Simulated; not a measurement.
# λ, α²F and ρ(T) of Mo2W in the C11b ordering, part 2 of 4

Wanted: the electron–phonon coupling λ, α²F(ω) and the phonon-limited resistivity of Mo2W in the C11b ordering, on meshes from cheap to dear.

DFT PBEsol, scalar-relativistic, plane waves, PAW.

So far. Step 2 (Relaxation): The largest force is now 8.9e-4 eV/Å and the largest stress component 0.024 GPa. Step 3 (Relaxing tightly for phonons): The largest force is now 1.3e-4 eV/Å and the largest stress component 8.4e-4 GPa, small enough for phonons. The relaxed cell has a = 3.138, c = 9.408 Å (conventional setting).

The structure was built from a prototype and need not be the compound's stable phase.

### Step 4. Lattice stability: q 2×2×2, k 6×6×6

Couplings are defined for a stable lattice alone, so phonons come first.

Contents of input.yaml:

```yaml
crystal:
  lattice:
    - [3.1378279071, 0.0, 0.0]
    - [0.0, 3.1378279071, 0.0]
    - [1.5689139536, 1.5689139536, 4.7038698753]
  atoms:
    - { symbol: W, position: [0.0, 0.0, 0.0] }
    - { symbol: Mo, position: [0.6666827701, 0.6666827701, 0.6666344598] }
    - { symbol: Mo, position: [0.3333172299, 0.3333172299, 0.3333655402] }
kpoints:
  mp_grid: { grid: [6, 6, 6] }
hamiltonian:
  xc: pbesol
scf:
  occupations: { method: methfessel_paxton, width: 0.2 }
output:
  eigenvalues: true
phonons:
  method: dfpt
  qmesh: [2, 2, 2]
  temperatures: { t_max: 1000, t_step: 50 }
  qpath:
    path:
      - [[0.0, 0.0, 0.0], [0.5, 0.5, 0.5], [0.5, 0.5, 0.75], [0.5, 0.0, 0.5], [0.0, 0.0, 0.0], [0.0, 0.0, 0.5], [0.44437658, 0.0, 0.72218829]]
      - [[0.55562342, 0.0, 0.27781171], [0.0, 0.0, 0.0]]
      - [[0.5, 0.5, 0.5], [0.55562342, 0.44437658, 0.5]]
      - [[0.44437658, 0.44437658, 0.94437658], [0.0, 0.0, 0.5]]
    npoints: 10
```

Launch:

```bash
dft run input.yaml --threads 4 --pin off --max-ram 8192MiB --backend cpu --events-out ev --progress --plain --runs-dir out
```

Numbers of over 12 decimals in the logs are rounded to 6 here.

What it wrote:

```text
Warning: phonons: the dynamical matrix that this run interpolates holds no multipole term above the dipole-dipole one, and a site of this crystal is no centre of inversion, so its interpolated transverse optical and acoustic branches and sound speeds can stay off near Gamma, and the density of states and the thermodynamics with them. What a run solves at a wave vector of phonons.qpoints, Gamma apart, where the deck admits one, is free of this, and under fd what a larger phonons.supercell samples
[...]
Crystal: 3 atoms, lattice volume = 46.314 Å³
Basis set: ecut = 420 eV, 915 PW (Γ), exchange–correlation on 72×72×72 points (8 copies of the dense FFT grid, shifted against one another)
Bands: 26, of which v1, the nominal top of the filled ones, is band 21 counted from 1 (20 counted from 0)
Symmetry: 16 space group operations
k-points: 30 of 216
[...]
SCF iter   1: F=—  HF=-20051.529614 eV  |F-HF|=—  |Δ(HF+E_count)|=         —  Δρ=4.86e-3  dr2=9.24e-3  ethr=1.77e-3  ⟨swp⟩=5.0  Hψ=3212  notcnv=0
[...]
SCF iter   8: F=-20051.527439 eV  HF=-20051.527439 eV  |F-HF|=7.28e-12  |Δ(HF+E_count)|=  8.37e-11  S|Δr|=    0.00e0  Δρ=1.32e-7  dr2=2.67e-12  ethr=1.00e-12  ⟨swp⟩=5.6  Hψ=3592  notcnv=0
SCF 1 converged in 8 iterations: F = -20051.527439 eV  dr2 = 2.67e-12
[...]
SCF iter   1: F=—  HF=-20051.527439 eV  |F-HF|=—  |Δ(HF+E_count)|=         —  Δρ=2.67e-7  dr2=2.96e-11  ethr=5.93e-9  ⟨swp⟩=3.9  Hψ=5687  notcnv=0
eigensolver tolerance schedule: the retry pair's looser diagonalisation over-reported the residual by 84098.15 of it (diagonalisation noise at 0.19 of the residual, at the tolerance the schedule requests for it); recorded, not acted on — ethr = c·dr2/N_el stays at c = 1.0e-1
[...]
SCF iter   2: F=—  HF=-20051.527439 eV  |F-HF|=—  |Δ(HF+E_count)|=   5.14e-8  S|Δr|=    0.00e0  Δρ=1.70e-7  dr2=1.51e-11  ethr=1.00e-12  ⟨swp⟩=3.0  Hψ=1586  notcnv=0
SCF iter   3: F=-20051.527439 eV  HF=-20051.527439 eV  |F-HF|=7.28e-12  |Δ(HF+E_count)|=  1.09e-11  S|Δr|=    0.00e0  Δρ=9.33e-8  dr2=3.88e-12  ethr=1.00e-12  ⟨swp⟩=2.5  Hψ=1629  notcnv=0
SCF 2 converged in 3 iterations: F = -20051.527439 eV  dr2 = 3.88e-12
phonons: the bands overlap, so this run is a metal and interpolates without the dipole-dipole term. If the crystal is really an insulator or semiconductor, its LO-TO splitting is missing
NSCF: frozen V_eff on 30 k-points
[...]
DFPT response loops at q = (0, 0, 0) (fractional): preconditioner auto → Kerker (q_TF=auto, 2.684 Å⁻¹) (partly filled bands, converged f_vac=0.000); β = 1.00, the filter's whole step (`scf.mixing.beta` (0.50) is not read by the response loops under this deck's `scf.mixing.preconditioner`; to damp them name `kerker` or `kerker_dos`, under which they read `scf.mixing.beta`, and type it under 1.00, their step now; both keys bind the ground state too); Broyden in place of MSR1
[...]
SCF converged after 8 iterations
Stability not checked: this state was not tested for a lower state beside it, because cold or Methfessel-Paxton smearing, or corrected tetrahedra, fill the levels in a way that the test cannot read (fill_not_monotonic; see scf.lower_state_search)
Free energy (F): -20051.527439 eV
[...]
Internal energy: -20051.529690 eV  (E = F + TS)
E sigma→0 (E₀):  -20051.528002 eV
Entropy (-TS):   0.002251 eV (0.750 meV/atom)
Fermi energy:    21.909067 eV
[...]
--- Band table (eV; the first three rows and the last of 30) ---
  k-point 0: bands = [... 17 lower, 20.5325, 20.5372, 20.5372, 22.5137, 22.5137, 22.8979, 22.8979, 23.7366, ... 1 higher]
  k-point 1: bands = [... 17 lower, 20.5152, 20.5152, 20.6605, 21.6701, 21.6701, 23.3648, 23.4208, 23.8696, ... 1 higher]
  k-point 2: bands = [... 17 lower, 20.5010, 20.5010, 21.0016, 21.0016, 21.0374, 22.3429, 22.4780, 24.2230, ... 1 higher]
  k-point 29: bands = [... 17 lower, 19.0115, 19.4621, 21.4886, 22.6431, 23.8042, 23.9999, 24.2771, 24.3432, ... 1 higher]
--- Phonons (Γ-DFPT): 4 representative perturbations + reference (Σ response iterations 12) ---
  ASR residual: 1.588e-4 → 0.000e0 eV/Å²; symmetrization residual: 2.044e-5 eV/Å²
  ASR residual per site (eV/Å²): 1.59e-4 1.12e-4 1.12e-4
  Γ frequencies (cm⁻¹): 0.00 0.00 0.00 150.55 150.55 176.33 176.33 217.98 261.13
--- Phonons (arbitrary-q DFPT): 4 irreducible q on the 2×2×2 mesh ---
  q = [0.0000, 0.0000, 0.0000] (star 1, of the zone-centre solve; hermiticity 2.49e-6, symmetrization 7.57e-11): -0.00 -0.00 0.00 150.55 150.55 176.33 176.33 217.98 261.13
  q = [0.0000, 0.0000, -0.5000] (star 1, 4 solved perturbations in 152 linear systems a pass and spin channel, the states on 46 of 216 k-point pairs; hermiticity 3.86e-5, symmetrization 2.82e-5): 89.21 89.21 115.84 115.84 118.70 176.72 176.72 180.34 217.34
  q = [0.0000, -0.5000, 0.0000] (star 4, 6 solved perturbations on 68 of 216 k-point pairs; hermiticity 9.83e-7, symmetrization 5.62e-11): 104.66 128.96 155.46 166.86 174.50 174.88 236.05 263.24 275.18
[...]
sum rule: each row above includes the acoustic sum rule's correction from the zone centre's row sums; it moved no ω² by more than (0.56 cm⁻¹)²
  mesh force constants: q→R imaginary residual 2.31e-17; ASR residual 1.588e-4 → 0.000e0 eV/Å²; symmetrization residual 2.665e-14 eV/Å²
  interpolated dispersion: 94 rows × 9 modes
  density of states and harmonic sums: on the 22×22×14 q-mesh, interpolated from the force constants of a 2×2×2 supercell (no non-analytic term)
  largest difference from the sums on the solved wave vectors: F 6.04e-2 eV, S 9.27e-5 and C_V 3.23e-5 eV/K
  zero-point energy: 0.102208 eV/cell   skipped modes (ω ≤ 0): 3   left out of the sums: 4.92e-5 of the cell's modes: C_V's classical limit lies that fraction below 3 k_B per atom; for a crystal, a wire or a layer, F and S can be off by more, and a phonons.interpolated_qmesh denser along its periods is the remedy for the sampling
```

The job ended after 33 s (4 threads of Arm Neoverse V1, shared host; peak memory 0.63 GiB; 2.1 min of CPU time).

In the SCF lines HF is the Harris–Foulkes energy and dr2 the Hartree energy of the density residual, in eV; the loop may stop once dr2 is under the threshold and the program's other checks hold. Hψ counts applications of the Hamiltonian.

This step gave:

```yaml
zero_point_energy: 0.1022 eV/cell
share_of_imaginary_modes_in_the_plain_interpolation_between_solved_wavevectors: 0
highest_frequency_solved_or_plainly_interpolated: 275.2 cm⁻¹
debye_temperature_second_moment: 353 K
```

Solved on the 2×2×2 mesh alone; all other wavevectors are interpolated. Phonon branches along the path, in cm⁻¹:

```
     point  branch 1  branch 2  branch 3  branch 4  branch 5  branch 6  branch 7  branch 8  branch 9
         Γ         0         0         0       150       150       176       176       218       261
   halfway       109       133       143       180       198       205       221       231       256
         X       143       162       165       204       220       234       236       248       271
   halfway       146       163       164       198       221       230       238       254       269
         P       150       164       164       192       224       224       240       262       262
   halfway       138       140       166       182       196       209       239       260       262
         N       105       129       156       167       174       175       236       263       275
   halfway        92        94       142       142       172       184       192       236       262
         Γ         0         0         0       150       150       176       176       218       261
   halfway        53        53       102       138       138       173       177       177       254
         M        89        89       116       116       119       177       177       180       217
   halfway        92       124       125       130       158       181       208       211       233
         S       103       126       145       168       176       180       234       263       268
jump to S0       103       126       145       168       176       180       234       263       268
   halfway        92       101       145       149       168       190       199       247       262
         Γ         0         0         0       150       150       176       176       218       261
 jump to X       143       162       165       204       220       234       236       248       271
   halfway       142       162       165       203       220       231       238       248       271
         R       142       161       164       201       218       227       240       247       269
 jump to G       142       161       164       201       218       227       240       247       269
   halfway       128       129       133       164       174       198       215       229       236
         M        89        89       116       116       119       177       177       180       217
```

The phonon branches as a text plot (rows in cm⁻¹; labels by their first letter):

```
    269 |         ***    *******              *****    **
    258 |*********  **********  *******      **   *****  *
    247 |        ***  ***     **             *         *****
    235 |     ********   *****  *      *    * ***  *   *******
    224 |***************      *  ***    * ****   *  *****  ** ***
    212 |    * *       **      *    *    *        *      ** **
    201 |   * *  ****   **           *     *           ** *****
    189 |  * * **    ******     **        *     *****    * * ***
    178 |******          ******* ****************   ***   ***  **
    166 |   *    *****************          * *******  **   *
    155 |***    **   ***   *** *  ***  *     * ***   **  **  *
    143 |     **  *** ***     *****  **   *** *   **** *****  *
    132 |    ** **       *****         *    ***    *      ***  *
    120 |   ** *          *   *         *****  **            ****
    109 |     *            *****          *    ****           *
     97 |   **                 ***    *     ***     *          **
     86 |  *                            ****       *            *
     75 |   *                          *           * *
     63 |  *                     **  *              *
     52 |  *                          *
     40 | *                       *                  **
     29 | *                        * *                *
     17 |                          **                 *
      6 |*                          *
         Γ         X P      N       Γ   M     S|S    Γ|R|G      M
```

Lowest modes at the softest wavevector of the mesh. Modes at q = (0.000, 0.000, 0.500), with each element's share of the kinetic energy:

```
mode  frequency (cm⁻¹)  W %  Mo %
   1              89.2   86    14
   2              89.2   86    14
   3             115.8    0   100
   4             115.8    0   100
   5             118.7   61    39
   6             176.7   14    86
```

Displacements in mode 1 (89.2 cm⁻¹), the largest set to 1, in the home cell (x, y, z of the real part, then of the imaginary part):
```
W1   1.00  0.26  0.00  0.03 -0.13  0.00
Mo2 -0.39 -0.10  0.00 -0.01  0.05  0.00
Mo3  0.39  0.10  0.00  0.01 -0.05  0.00
```

Displacements in mode 6 (176.7 cm⁻¹), the largest set to 1, in the home cell:
```
W1  -0.41 -0.02  0.00
Mo2 -1.00 -0.04  0.00
Mo3  1.00  0.04  0.00
```

Among the solved wavevectors the lowest mode, translations apart, is 89.2 cm⁻¹, so these are real on this k mesh.

### Step 5. Resistivity: q 2×2×2, k 6×6×6, scattering 8×8×8

A first run on coarse meshes.

input.yaml, as its differences from that of step 4:

```diff
@@ -28 +28,5 @@
     npoints: 10
+  electrical_resistivity:
+    mesh: [8, 8, 8]
+    temperatures: [20.0, 50.0, 77.0, 100.0, 150.0, 200.0, 300.0, 400.0, 600.0, 800.0]
+  electron_occupations: "off"
```

What it wrote:

```text
[...]
Crystal: 3 atoms, lattice volume = 46.314 Å³
Basis set: ecut = 420 eV, 915 PW (Γ), exchange–correlation on 72×72×72 points (8 copies of the dense FFT grid, shifted against one another)
Bands: 26, of which v1, the nominal top of the filled ones, is band 21 counted from 1 (20 counted from 0)
Symmetry: 16 space group operations
k-points: 30 of 216
[...]
SCF iter   1: F=—  HF=-20051.529614 eV  |F-HF|=—  |Δ(HF+E_count)|=         —  Δρ=4.86e-3  dr2=9.24e-3  ethr=1.77e-3  ⟨swp⟩=5.0  Hψ=3212  notcnv=0
[...]
SCF iter   8: F=-20051.527439 eV  HF=-20051.527439 eV  |F-HF|=7.28e-12  |Δ(HF+E_count)|=  8.37e-11  S|Δr|=    0.00e0  Δρ=1.32e-7  dr2=2.67e-12  ethr=1.00e-12  ⟨swp⟩=5.6  Hψ=3592  notcnv=0
SCF 1 converged in 8 iterations: F = -20051.527439 eV  dr2 = 2.67e-12
[...]
SCF iter   3: F=-20051.527439 eV  HF=-20051.527439 eV  |F-HF|=7.28e-12  |Δ(HF+E_count)|=  1.09e-11  S|Δr|=    0.00e0  Δρ=9.33e-8  dr2=3.88e-12  ethr=1.00e-12  ⟨swp⟩=2.5  Hψ=1629  notcnv=0
SCF 2 converged in 3 iterations: F = -20051.527439 eV  dr2 = 3.88e-12
[...]
SCF iter   1: F=—  HF=-20051.529614 eV  |F-HF|=—  |Δ(HF+E_count)|=         —  Δρ=4.86e-3  dr2=9.24e-3  ethr=1.77e-3  ⟨swp⟩=5.0  Hψ=3212  notcnv=0
[...]
SCF iter   8: F=-20051.527439 eV  HF=-20051.527439 eV  |F-HF|=7.28e-12  |Δ(HF+E_count)|=  8.37e-11  S|Δr|=    0.00e0  Δρ=1.32e-7  dr2=2.67e-12  ethr=1.00e-12  ⟨swp⟩=2.0  Hψ=2190  notcnv=0
SCF 3 converged in 8 iterations: F = -20051.527439 eV  dr2 = 2.67e-12
[...]
SCF converged after 8 iterations
[...]
Free energy (F): -20051.527439 eV
[...]
Internal energy: -20051.529690 eV  (E = F + TS)
E sigma→0 (E₀):  -20051.528002 eV
Entropy (-TS):   0.002251 eV (0.750 meV/atom)
Fermi energy:    21.909067 eV
[...]
--- Band table (eV; the first three rows and the last of 30) ---
  k-point 0: bands = [... 17 lower, 20.5325, 20.5372, 20.5372, 22.5137, 22.5137, 22.8979, 22.8979, 23.7366, ... 1 higher]
  k-point 1: bands = [... 17 lower, 20.5152, 20.5152, 20.6605, 21.6701, 21.6701, 23.3648, 23.4208, 23.8696, ... 1 higher]
  k-point 2: bands = [... 17 lower, 20.5010, 20.5010, 21.0016, 21.0016, 21.0374, 22.3429, 22.4780, 24.2230, ... 1 higher]
  k-point 29: bands = [... 17 lower, 19.0115, 19.4621, 21.4886, 22.6431, 23.8042, 23.9999, 24.2771, 24.3432, ... 1 higher]
[...]
ASR residual: 1.246e-4 → 0.000e0 eV/Å²; symmetrization residual: 3.564e-8 eV/Å²
  ASR residual per site (eV/Å²): 1.25e-4 8.40e-5 8.40e-5
  Γ frequencies (cm⁻¹): 0.00 0.00 0.00 150.55 150.55 176.33 176.33 217.98 261.13
--- Phonons (arbitrary-q DFPT): 4 irreducible q on the 2×2×2 mesh ---
[...]
interpolated dispersion: 94 rows × 9 modes
[...]
--- Electrical resistivity: potentials and phonons of a 2×2×2 supercell ---
  scattering by harmonic phonons alone, with no dipole-dipole term; scattering by other electrons, impurities, surfaces and spin disorder is left out, and so is spin–orbit coupling
  the resistivity is that of a variational response, whose dependence on the energy is improved iteratively
  at the Fermi level of each mesh (of a tensor a third of its trace):
           mesh   spin    states/(eV spin)  plasma energy (eV)         λ      λ_tr    ħω_log (meV)
          8×8×8                     0.8614              8.0119    0.4623    0.4311          20.694
          4×4×4                     0.7440              6.1418    0.4170    0.4140          20.773
  resistivity on the deck's mesh, µΩ·cm:
     T (K)       trace/3  mesh converged            xx            yy            zz    lowest order   relaxation time
     20.00     1.5913e-3              no     1.5243e-3     1.5243e-3     1.7254e-3       3.2033e-3         2.1523e-3
     50.00     1.8034e-1              no     1.7518e-1     1.7518e-1     1.9067e-1       2.7726e-1         1.9478e-1
     77.00     7.3529e-1              no     7.1416e-1     7.1416e-1     7.7753e-1       9.4218e-1         7.8627e-1
    100.00      1.3815e0              no      1.3436e0      1.3436e0      1.4572e0        1.6355e0          1.4731e0
    150.00      2.8918e0              no      2.8195e0      2.8195e0      3.0365e0        3.1970e0          3.0723e0
    200.00      4.3517e0              no      4.2475e0      4.2475e0      4.5600e0        4.7185e0          4.6147e0
    300.00      7.1070e0              no      6.9399e0      6.9399e0      7.4412e0        7.6534e0          7.5244e0
    400.00      9.7502e0              no      9.5180e0      9.5180e0      1.0215e1        1.0520e1          1.0317e1
    600.00      1.4861e1              no      1.4496e1      1.4496e1      1.5591e1        1.6165e1          1.5719e1
    800.00      1.9788e1              no      1.9294e1      1.9294e1      2.0776e1        2.1736e1          2.0930e1
  mean free path at 20 K (of a tensor a third of its trace): 56641 nm by what each carries, 41950 by the Fermi surface alone
  Hall coefficient in a weak field at 20 K (a third of the trace): 1.486e-10 m³/C (how far it moves between the two finest meshes is not known); by each state's relaxation time: 1.700e-10 m³/C; by a constant relaxation time: 7.919e-11 m³/C
[...]
the resistivity times a path that all electrons share, by the Fermi surface of the deck's mesh alone (a third of the trace): 6.655e-16 Ω·m²
  not converged in the mesh (λ; λ_tr; the resistivity at 20 K by 30.39 %; the resistivity at 50 K by 94.47 %; the resistivity at 77 K by 95.62 %; the resistivity at 100 K by 94.52 %; the resistivity at 150 K by 93.21 %; the resistivity at 200 K by 93.57 %; the resistivity at 300 K by 96.44 %; the resistivity at 400 K by 99.06 %; the resistivity at 600 K by 102.46 %; the resistivity at 800 K by 105.75 %): between neig [...]
  vibrations of 8 cells: unjudged by the run; compare a larger repeat
  the changes of the potential over all sites missed a rigid shift's by 0.00 % (the site terms' by 0.02 %)
  between the force constants' wavevectors the phonons are obtained by Fourier interpolation alone: phonons.electron_occupations is off
```

The job ended after 83 s (4 threads; peak memory 0.71 GiB; 5.2 min of CPU time).

This step gave:

- resistivity at 300 K: 7.107 μΩ cm, mean of the axes
- coupling constant λ: 0.4623
- density of states at the Fermi level: 0.8614 states/eV a spin and cell
- log mean phonon energy ħω_log: 20.69 meV
- transport coupling constant λ_tr: 0.4209, 0.4209, 0.4515 (xx, yy, zz)
- Drude plasma energy: 8.036, 8.036, 7.963 eV (xx, yy, zz)
- resistivity times mean free path: 6.626, 6.626, 6.713 × 10⁻¹⁶ Ω m² (xx, yy, zz)
- second-moment phonon energy ħω₂: 22.31 meV, from the broadened α²F curve

Phonon-limited, linearised Boltzmann equation on a 8x8x8 mesh. The resistivity by temperature; values in μΩ cm:

```
temperature (K)  along x  along z
             20  0.00152  0.00172
             50    0.175    0.191
             77    0.714    0.777
            100     1.34     1.46
            150     2.82     3.04
            200     4.25     4.56
            300     6.94     7.44
            400     9.52     10.2
            600     14.5     15.6
            800     19.3     20.8
```

By its own test the run is not converged in the mesh. λ = 0.462 and 7.11 μΩ cm at 300 K. The run's own test puts 96 % between its two finest meshes on the component of the resistivity at 300 K that moves most, so it is not converged. By the run's own test λ moves by 10 % between its two finest scattering meshes.

(Continued in part 3 of 4.)

[Logs are printed without paths, hosts, clocks, repeated set-up lines and the standing remarks that a program may print on its own settings, such as how far it seeks lower states.]

[Hosts, paths, dates, database ids (printed as entryN), source tags and the programs' standing remarks are cut or masked in the printed files.]
